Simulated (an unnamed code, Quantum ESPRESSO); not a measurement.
# Al(100), 3 layers, 2×2 cell, Cu on a top site: simulated STM images, part 3 of 4

What would a tunnelling microscope show on Al(100), 3 layers, 2×2 cell, Cu on a top site at either bias?

Quantum ESPRESSO 7.5; plane-wave DFT, LDA, GBRV ultrasoft pseudopotentials; geometry and cross-check by the unnamed code with PAW datasets.

So far. Step 2 (Relaxation with the unnamed code): The relaxation lowers the energy by 38 meV an atom. Held were the atoms numbered 1, 2, 3 and 4; the forces quoted are those on the free ones. Step 4 (Potential by pp.x): The vacuum slopes by 48 meV/Å, alike on both sides: the field of the images of an uncorrected polar slab, so these levels are no clean work functions.

## (5) Non-self-consistent run on a denser mesh

An energy window needs more k-points and empty bands than the ground state, and tightly converged tails in the vacuum.

nscf.in reads:

```
&control
  prefix = 'nscf'
  outdir = './out'
  pseudo_dir = './pseudo'
  calculation = 'nscf'
/
&system
  ibrav = 0
  nat = 13
  ntyp = 2
  ecutwfc = 40
  ecutrho = 200
  occupations = 'smearing'
  smearing = 'gaussian'
  degauss = 0.01
  nbnd = 41
/
&electrons
  conv_thr = 1e-09
  mixing_beta = 0.4
  electron_maxstep = 120
  mixing_mode = 'local-TF'
  diago_full_acc = .true.
/
ATOMIC_SPECIES
  Al  26.9815  al_lda_v1.uspp.F.UPF
  Cu  63.5460  cu_lda_v1.2.uspp.F.UPF
CELL_PARAMETERS angstrom
  5.72756492760000 0.00000000000000 0.00000000000000
  0.00000000000000 5.72756492760000 0.00000000000000
  0.00000000000000 0.00000000000000 21.05000000000000
ATOMIC_POSITIONS crystal
  Al  0.000000000000 0.000000000000 0.356294536800
  Al  0.000000000000 0.500000000000 0.356294536800
  Al  0.500000000000 0.000000000000 0.356294536800
  Al  0.500000000000 0.500000000000 0.356294536800
  Al  0.254406081544 0.254406081544 0.447677516497
  Al  0.254406081544 0.745593918456 0.447677516497
  Al  0.745593918456 0.254406081544 0.447677516497
  Al  0.745593918456 0.745593918456 0.447677516497
  Al  0.000000000000 0.000000000000 0.526801988216
  Al  -0.000000000000 0.500000000000 0.542447949782
  Al  0.500000000000 0.000000000000 0.542447949782
  Al  0.500000000000 0.500000000000 0.543660464530
  Cu  0.000000000000 0.000000000000 0.634084986842
K_POINTS automatic
  8 8 1 0 0 0
```

Launch:

```
$ cp -r out/scf.save out/nscf.save
$ cp out/scf.xml out/nscf.xml
$ OMP_NUM_THREADS=1 mpirun -n 4 pw.x -nk 1 -in nscf.in > nscf.out
```

The log of the run:

```text
[banner, memory and clock lines left out]
Program PWSCF v.7.5 starts
[citation notice left out]

[...]
Message from routine setup:
[...]
bravais-lattice index     =            0
     lattice parameter (alat)  =      10.8235  a.u.
     unit-cell volume          =    4660.0303 (a.u.)^3
     number of atoms/cell      =           13
     number of atomic types    =            2
     number of electrons       =        55.00
     number of Kohn-Sham states=           41
     kinetic-energy cutoff     =      40.0000  Ry
     charge density cutoff     =     200.0000  Ry
     Exchange-correlation= SLA  PZ   NOGX NOGC
                           (   1   1   0   0   0   0   0)

[...]
PseudoPot. # 1 for Al read from file:
     ./pseudo/al_lda_v1.uspp.F.UPF
     Pseudo is Ultrasoft + core correction, Zval =  3.0
     Generated by new atomic code, or converted to UPF format
     Using radial grid of  893 points,  3 beta functions with:
                l(1) =   0
                l(2) =   1
                l(3) =   2
     Q(r) pseudized with  8 coefficients,  rinner =    0.900   0.900   0.900
                                                       0.900   0.900

     PseudoPot. # 2 for Cu read from file:
     ./pseudo/cu_lda_v1.2.uspp.F.UPF
     Pseudo is Ultrasoft + core correction, Zval = 19.0
     Generated by new atomic code, or converted to UPF format
     Using radial grid of  867 points,  6 beta functions with:
                l(1) =   0
                l(2) =   0
                l(3) =   1
                l(4) =   1
                l(5) =   2
                l(6) =   2
     Q(r) pseudized with  8 coefficients,  rinner =    1.150   1.150   1.150
                                                       1.150   1.150

     atomic species   valence    mass     pseudopotential
     Al                3.00    26.98150     Al( 1.00)
     Cu               19.00    63.54600     Cu( 1.00)

      8 Sym. Ops. (no inversion) found

[...]
number of k points=    15  Gaussian smearing, width (Ry)=  0.0100
[...]
Dense  grid:   222647 G-vectors     FFT dimensions: (  50,  50, 180)

     Smooth grid:   159217 G-vectors     FFT dimensions: (  45,  45, 162)

     The potential is recalculated from file :
     ./out/nscf.save/charge-density

     negative rho (up, down):  6.603E-04 0.000E+00
     Starting wfcs are   61 randomized atomic wfcs

     Band Structure Calculation
     Davidson diagonalization with overlap
     c_bands:  1 eigenvalues not converged
     c_bands:  1 eigenvalues not converged

     ethr =  1.82E-12,  avg # of iterations = 78.7

     End of band structure calculation

          k = 0.0000 0.0000 0.0000 ( 19917 PWs)   bands (ev):

  -111.5765 -69.6100 -69.3664 -69.3664 -10.8434  -8.4827  -6.6239  -6.4075
    -6.3266  -6.3266  -5.2425  -4.3955  -4.1549  -4.0594  -4.0594  -3.0331
    -2.8839  -2.8839  -2.6445  -2.6445  -2.5894  -2.5514  -2.5422  -1.5726
    -1.3097  -1.0780  -1.0030  -0.4797  -0.4797  -0.1506  -0.1506   0.1004
     0.9440   1.0522   1.5277   1.6909   2.4347   2.4347   2.4799   2.8692
     2.8692

          k = 0.0000 0.1250 0.0000 ( 19896 PWs)   bands (ev):

  -111.5765 -69.6100 -69.3664 -69.3664 -10.7734  -8.4154  -7.4515  -6.4473
    -6.2590  -5.2752  -5.2324  -5.0834  -4.2189  -4.0019  -3.3552  -3.2613
    -3.2161  -2.9458  -2.7773  -2.7132  -2.5381  -2.5368  -2.5002  -1.7093
    -1.0906  -0.9558  -0.9279  -0.8757  -0.4915  -0.0987   0.0864   0.5720
     1.0502   1.5160   1.6378   1.6915   2.0062   2.3719   2.5223   2.7373
     3.1960

[...]
the Fermi energy is    -0.3326 ev
     (compare with:    -0.4738 eV, computed in scf)

[...]
```

This step gave:

| Item | Value |
| --- | --- |
| Fermi energy | -0.3326 eV |

## (6) Image for the window -0.5 to 0 eV

plot_num = 10 sums |ψ|² between emin and emax. In the Tersoff-Hamann picture the current is taken as proportional to this sum, best at low bias; filled states show at negative sample bias.

ildos0.in reads:

```
&inputpp
  prefix = 'nscf'
  outdir = './out'
  filplot = 'ildos0.dat'
  plot_num = 10
  emin = -0.8326
  emax = -0.3326
/
```

Launch:

```
$ OMP_NUM_THREADS=1 mpirun -n 4 pp.x -in ildos0.in > ildos0.out
```

The log of the run:

```text
[banner, memory and clock lines left out]
Program POST-PROC v.7.5 starts

          URL

     ./out/nscf.save/

     IMPORTANT: XC functional enforced from input :
     Exchange-correlation= PZ
                           (   1   1   0   0   0   0   0)
     Any further DFT definition will be discarded
     Please, verify this is what you really want

     negative rho (up, down):  6.603E-04 0.000E+00

     Calling punch_plot, plot_num =  10
     Writing data to file  ildos0.dat
     Message from routine chdens:
     namelist plot not found or invalid, exiting
```

This step gave:

* corrugation, -0.5 to 0 eV, current set at 2.5 Å: 1.139 Å
* decay constant κ of the states from -0.5 to 0 eV (the density falls as exp(−2κz)): 1.186 Å⁻¹

Window -0.5 to 0 eV. Table of planar mean of the window's density by height over the top atom:

| height over the top atom (Å) | planar mean of the window's density (e/Å³) |
| --- | --- |
| 1.50 | 4.7e-4 |
| 1.70 | 3.1e-4 |
| 1.90 | 2.1e-4 |
| 2.10 | 1.3e-4 |
| 2.30 | 8.5e-5 |
| 2.50 | 5.4e-5 |
| 2.70 | 3.4e-5 |
| 2.90 | 2.2e-5 |
| 3.10 | 1.4e-5 |
| 3.30 | 8.3e-6 |
| 3.50 | 5.1e-6 |
| 3.70 | 3.1e-6 |
| 3.90 | 2.0e-6 |
| 4.10 | 1.3e-6 |
| 4.30 | 8.3e-7 |
| 4.50 | 5.0e-7 |
| 4.70 | 2.5e-7 |
| 4.90 | 1.0e-7 |

Density over a1 and a2. Window -0.5 to 0 eV about the Fermi level; constant height, 2.5 Å over the top atom.

Ten even steps from '0' (0.14 × 1e-4 e/Å³) to '9' (2.19 × 1e-4 e/Å³):
```
9987653221000000122356789
9887643211000000112346788
7776543211000000112345677
6665432110000000011234566
5544322110000000011223445
3333221100000000001122333
2222111100000000001111222
2211110000000000000011112
1111000000000000000000111
0000000000000000000000000
0000000000000000000000000
0000000000000000000000000
0000000000000000000000000
0000000000000000000000000
0000000000000000000000000
1111000000000000000000111
2211110000000000000011112
2222111100000000001111222
3333221100000000001122333
5544322110000000011223445
6665432110000000011234566
7776543211000000112345677
9887643211000000112346788
9987653221000000122356789
9997653221000000122356799
```
Columns: a1 from 0 to 0.96; rows upwards: a2 from 0 to 0.96.

Tip height over the top atom over a1 and a2. Window -0.5 to 0 eV about the Fermi level; constant current, set by the mean density at 2.5 Å.

Ten even steps from '_' (1.91 Å) to '@' (3.04 Å):
```
@@@@@@@@%%%%##**++==::::....::::==++**##%%%%@@@@@@
@@@@@@@@%%####++++--::........::--++++####%%@@@@@@
@@@@@@%%%%##**++==--::........::--==++**##%%%%@@@@
%%%%%%%%####**++==--....____....--==++**####%%%%%%
%%%%######**++==--::....____....::--==++**######%%
######****++==--::....________....::--==++****####
****++++++==--::....____________....::--==++++++**
++++++====--::....________________....::--====++++
====------::....____________________....::------==
--::::::......________________________......::::::
::::........____________________________........::
........____________________________________......
........____________________________________......
::::........____________________________........::
--::::::......________________________......::::::
====------::....____________________....::------==
++++++====--::....________________....::--====++++
****++++++==--::....____________....::--==++++++**
######****++==--::....________....::--==++****####
%%%%######**++==--::....____....::--==++**######%%
%%%%%%%%####**++==--....____....--==++**####%%%%%%
@@@@@@%%%%##**++==--::........::--==++**##%%%%@@@@
@@@@@@@@%%####++++--::........::--++++####%%@@@@@@
@@@@@@@@%%%%##**++==::::....::::==++**##%%%%@@@@@@
@@@@@@@@%%%%##**++==--::....::--==++**##%%%%@@@@@@
```
Columns: a1 from 0 to 0.96; rows upwards: a2 from 0 to 0.96.

Density of the states in the window in the ca plane at fractional y = 0.000, with atoms of Al and Cu within 0.2 Å of it.

Ten steps, logarithmic in the rise over the least value, from '0' (0.00 Å⁻³) to '9' (0.15 Å⁻³), each cell a mean:
```
00123454644444444353232487432100000000000000
00123455445444445544332344432100000000000000
00012345555544445554433333321100000000000000
00012345555554445555443332211000000000000000
00012345555554445555544322110000000000000000
00123455445544444554555432100000000000000000
00123454644444444436555432100000000000000000
00123454763444444438655432100000000000000000
00123454434544444543455432100000000000000000
00112345555554445555554332110000000000000000
00012345555554445555443322211000000000000000
00012345555544445554433333321000000000000000
00113455555544445554332344332100000000000000
00123455434444444433332366432100000000000000
00123554863444444275232599432100000000000000
```
Columns run along c (16.0 Å, from fractional 0.21 to 0.97 of the cell), rows up along a (5.7 Å). Atoms in or near the plane, at fractional coordinates: Al at (0.36, 0.00), Al at (0.36, 0.50), Al at (0.53, 0.00), Al at (0.54, 0.50), Cu at (0.63, 0.00).

Shared out to the nearest atoms, the density of the states in the window (by size) has 95 % on Al; its largest share on one atom is 10 % (Al4), and it takes 10 of the 13 atoms to pass 80 %.

## (7) Image for the window 0 to 0.5 eV

ildos1.in reads:

```
&inputpp
  prefix = 'nscf'
  outdir = './out'
  filplot = 'ildos1.dat'
  plot_num = 10
  emin = -0.3326
  emax = 0.1674
/
```

Launch:

```
$ OMP_NUM_THREADS=1 mpirun -n 4 pp.x -in ildos1.in > ildos1.out
```

Read from the output:

| Item | Value |
| --- | --- |
| corrugation, 0 to 0.5 eV, current set at 3.5 Å | 1.907 Å |
| decay constant κ of the states from 0 to 0.5 eV (the density falls as exp(−2κz)) | 0.9813 Å⁻¹ |

Window 0 to 0.5 eV. Table of planar mean of the window's density by height over the top atom:

| height over the top atom (Å) | planar mean of the window's density (e/Å³) |
| --- | --- |
| 1.50 | 0.00279 |
| 1.70 | 0.00202 |
| 1.90 | 0.00143 |
| 2.10 | 0.00100 |
| 2.30 | 6.9e-4 |
| 2.50 | 4.8e-4 |
| 2.70 | 3.3e-4 |
| 2.90 | 2.2e-4 |
| 3.10 | 1.5e-4 |
| 3.30 | 1.0e-4 |
| 3.50 | 6.8e-5 |
| 3.70 | 4.6e-5 |
| 3.90 | 3.1e-5 |
| 4.10 | 2.1e-5 |
| 4.30 | 1.4e-5 |
| 4.50 | 9.4e-6 |
| 4.70 | 6.3e-6 |
| 4.90 | 4.2e-6 |

Density over a1 and a2. Window 0 to 0.5 eV about the Fermi level; constant height, 2.5 Å over the top atom.

Values in units of 1e-3 e/Å³, 12 rows by 16 columns, each cell a mean:
```
1.9 1.7 1.4 1.0 0.7 0.5 0.3 0.2 0.2 0.2 0.4 0.5 0.8 1.2 1.5 1.8
1.4 1.3 1.1 0.8 0.6 0.4 0.3 0.2 0.2 0.2 0.3 0.4 0.7 0.9 1.2 1.4
0.9 0.9 0.7 0.5 0.4 0.3 0.2 0.1 0.1 0.2 0.2 0.3 0.4 0.6 0.8 0.9
0.5 0.5 0.4 0.3 0.2 0.2 0.1 0.1 0.1 0.1 0.1 0.2 0.3 0.4 0.5 0.5
0.3 0.3 0.2 0.2 0.2 0.1 0.1 0.1 0.1 0.1 0.1 0.1 0.2 0.2 0.3 0.3
0.2 0.2 0.2 0.1 0.1 0.1 0.1 0.1 0.0 0.1 0.1 0.1 0.1 0.2 0.2 0.2
0.2 0.2 0.2 0.2 0.1 0.1 0.1 0.1 0.1 0.1 0.1 0.1 0.1 0.2 0.2 0.2
0.4 0.4 0.3 0.3 0.2 0.1 0.1 0.1 0.1 0.1 0.1 0.2 0.2 0.3 0.3 0.4
0.7 0.7 0.5 0.4 0.3 0.2 0.2 0.1 0.1 0.1 0.2 0.2 0.3 0.5 0.6 0.7
1.2 1.1 0.9 0.7 0.5 0.3 0.2 0.2 0.2 0.2 0.2 0.4 0.5 0.7 1.0 1.1
1.7 1.5 1.3 0.9 0.6 0.4 0.3 0.2 0.2 0.2 0.3 0.5 0.7 1.0 1.4 1.6
2.0 1.8 1.5 1.1 0.7 0.5 0.3 0.2 0.2 0.3 0.4 0.6 0.9 1.2 1.6 1.9
```
Columns: a1 from 0 to 0.96; rows upwards: a2 from 0 to 0.96.

Density over a1 and a2. Window 0 to 0.5 eV about the Fermi level; constant height, 3.5 Å over the top atom.

Values in units of 1e-4 e/Å³, 12 rows by 16 columns, each cell a mean:
```
1.9 1.8 1.6 1.3 1.0 0.7 0.6 0.4 0.4 0.5 0.6 0.8 1.1 1.4 1.7 1.8
1.6 1.5 1.3 1.1 0.8 0.6 0.5 0.4 0.4 0.4 0.5 0.7 0.9 1.1 1.4 1.5
1.2 1.1 1.0 0.8 0.6 0.5 0.4 0.3 0.3 0.3 0.4 0.5 0.7 0.9 1.0 1.1
0.8 0.8 0.7 0.6 0.5 0.4 0.3 0.2 0.2 0.2 0.3 0.4 0.5 0.6 0.7 0.8
0.6 0.5 0.5 0.4 0.3 0.3 0.2 0.2 0.2 0.2 0.2 0.3 0.4 0.4 0.5 0.5
0.4 0.4 0.4 0.3 0.3 0.2 0.2 0.2 0.1 0.2 0.2 0.2 0.3 0.4 0.4 0.4
0.5 0.5 0.4 0.4 0.3 0.2 0.2 0.2 0.2 0.2 0.2 0.3 0.3 0.4 0.4 0.5
0.7 0.6 0.6 0.5 0.4 0.3 0.2 0.2 0.2 0.2 0.3 0.3 0.4 0.5 0.6 0.6
1.0 0.9 0.8 0.7 0.5 0.4 0.3 0.3 0.3 0.3 0.4 0.5 0.6 0.7 0.9 0.9
1.4 1.3 1.1 0.9 0.7 0.6 0.4 0.4 0.3 0.4 0.5 0.6 0.8 1.0 1.2 1.3
1.8 1.7 1.4 1.2 0.9 0.7 0.5 0.4 0.4 0.5 0.6 0.8 1.0 1.3 1.5 1.7
2.0 1.9 1.6 1.3 1.0 0.8 0.6 0.5 0.4 0.5 0.6 0.8 1.1 1.4 1.7 1.9
```
Columns: a1 from 0 to 0.96; rows upwards: a2 from 0 to 0.96.

Tip height over the top atom over a1 and a2. Window 0 to 0.5 eV about the Fermi level; constant current, set by the mean density at 3.5 Å.

Values in Å, 12 rows by 16 columns, each cell a mean:
```
3.95 3.93 3.88 3.79 3.67 3.53 3.39 3.26 3.22 3.30 3.43 3.59 3.72 3.82 3.90 3.94
3.88 3.86 3.80 3.72 3.60 3.45 3.30 3.16 3.14 3.21 3.35 3.51 3.64 3.75 3.83 3.87
3.75 3.73 3.67 3.58 3.46 3.30 3.15 3.00 2.97 3.05 3.20 3.36 3.51 3.61 3.70 3.74
3.59 3.55 3.49 3.40 3.26 3.10 2.92 2.76 2.71 2.81 2.98 3.16 3.32 3.43 3.52 3.57
3.39 3.36 3.29 3.19 3.04 2.85 2.64 2.45 2.41 2.52 2.71 2.92 3.10 3.23 3.32 3.37
3.26 3.23 3.16 3.05 2.90 2.68 2.46 2.24 2.18 2.32 2.54 2.77 2.96 3.09 3.19 3.24
3.30 3.27 3.20 3.10 2.95 2.74 2.53 2.31 2.27 2.38 2.60 2.82 3.00 3.14 3.24 3.29
3.48 3.45 3.39 3.29 3.15 2.97 2.77 2.60 2.55 2.66 2.84 3.04 3.21 3.33 3.42 3.46
3.67 3.64 3.58 3.49 3.36 3.20 3.04 2.89 2.85 2.93 3.10 3.26 3.41 3.52 3.61 3.65
3.82 3.80 3.74 3.65 3.53 3.38 3.23 3.09 3.05 3.14 3.28 3.44 3.58 3.69 3.77 3.81
3.92 3.90 3.85 3.76 3.64 3.50 3.35 3.22 3.19 3.26 3.40 3.55 3.69 3.79 3.87 3.91
3.96 3.95 3.89 3.81 3.69 3.55 3.41 3.28 3.24 3.32 3.45 3.61 3.73 3.84 3.92 3.96
```
Columns: a1 from 0 to 0.96; rows upwards: a2 from 0 to 0.96.

## (8) States from -1.5 to 0 eV

ildos2.in reads:

```
&inputpp
  prefix = 'nscf'
  outdir = './out'
  filplot = 'ildos2.dat'
  plot_num = 10
  emin = -1.8326
  emax = -0.3326
/
```

Launch:

```
$ OMP_NUM_THREADS=1 mpirun -n 4 pp.x -in ildos2.in > ildos2.out
```

Numbers from this step:

| Item | Value |
| --- | --- |
| corrugation, -1.5 to 0 eV, current set at 2.5 Å | 1.188 Å |
| decay constant κ of the states from -1.5 to 0 eV (the density falls as exp(−2κz)) | 1.217 Å⁻¹ |

Window -1.5 to 0 eV. The planar mean of the window's density by height over the top atom:

```csv
height over the top atom (Å),planar mean of the window's density (e/Å³)
1.50,0.00157
1.70,0.00103
1.90,6.7e-4
2.10,4.3e-4
2.30,2.7e-4
2.50,1.7e-4
2.70,1.1e-4
2.90,6.6e-5
3.10,4.1e-5
3.30,2.5e-5
3.50,1.5e-5
3.70,9.2e-6
3.90,5.7e-6
4.10,3.7e-6
4.30,2.4e-6
4.50,1.4e-6
4.70,6.8e-7
4.90,2.4e-7
```

Tip height over the top atom over a1 and a2. Window -1.5 to 0 eV about the Fermi level; constant current, set by the mean density at 2.5 Å.

Ten even steps from '_' (1.85 Å) to '@' (3.03 Å):
```
@@@@@@@@%%%%##**++==--::::::::--==++**##%%%%@@@@@@
@@@@@@@@%%%%##**++==--::....::--==++**##%%%%@@@@@@
@@@@@@%%%%##****==--::::....::::--==****##%%%%@@@@
%%%%%%%%####**++==--::........::--==++**####%%%%%%
%%%%%%####**++==--::............::--==++**####%%%%
######****++++==::::....____....::::==++++****####
********++====--::....________....::--====++******
++++++====--::::....____________....::::--====++++
======----::::....________________....::::----====
------::::......____________________......::::----
::::::::......________________________......::::::
::::........____________________________........::
::::........____________________________........::
::::::::......________________________......::::::
------::::......____________________......::::----
======----::::....________________....::::----====
++++++====--::::....____________....::::--====++++
********++====--::....________....::--====++******
######****++++==::::....____....::::==++++****####
%%%%%%####**++==--::............::--==++**####%%%%
%%%%%%%%####**++==--::........::--==++**####%%%%%%
@@@@@@%%%%##****==--::::....::::--==****##%%%%@@@@
@@@@@@@@%%%%##**++==--::....::--==++**##%%%%@@@@@@
@@@@@@@@%%%%##**++==--::::::::--==++**##%%%%@@@@@@
@@@@@@@@%%%%##**++==--::::::::--==++**##%%%%@@@@@@
```
Columns: a1 from 0 to 0.96; rows upwards: a2 from 0 to 0.96.

(Part 3 of 4 ends here.)

[Logs are printed without paths, hosts, clocks, repeated set-up lines and the standing remarks that a program may print on its own settings, such as how far it seeks lower states.]

[Hosts, paths, dates, database ids (printed as entryN), source tags and the programs' standing remarks are cut or masked in the printed files.]

[Maps of the electrostatic potential energy from the unnamed code leave out the sawtooth potential of an applied field or a dipole correction, so their vacuum need not be flat; planar profiles and work functions include it.]
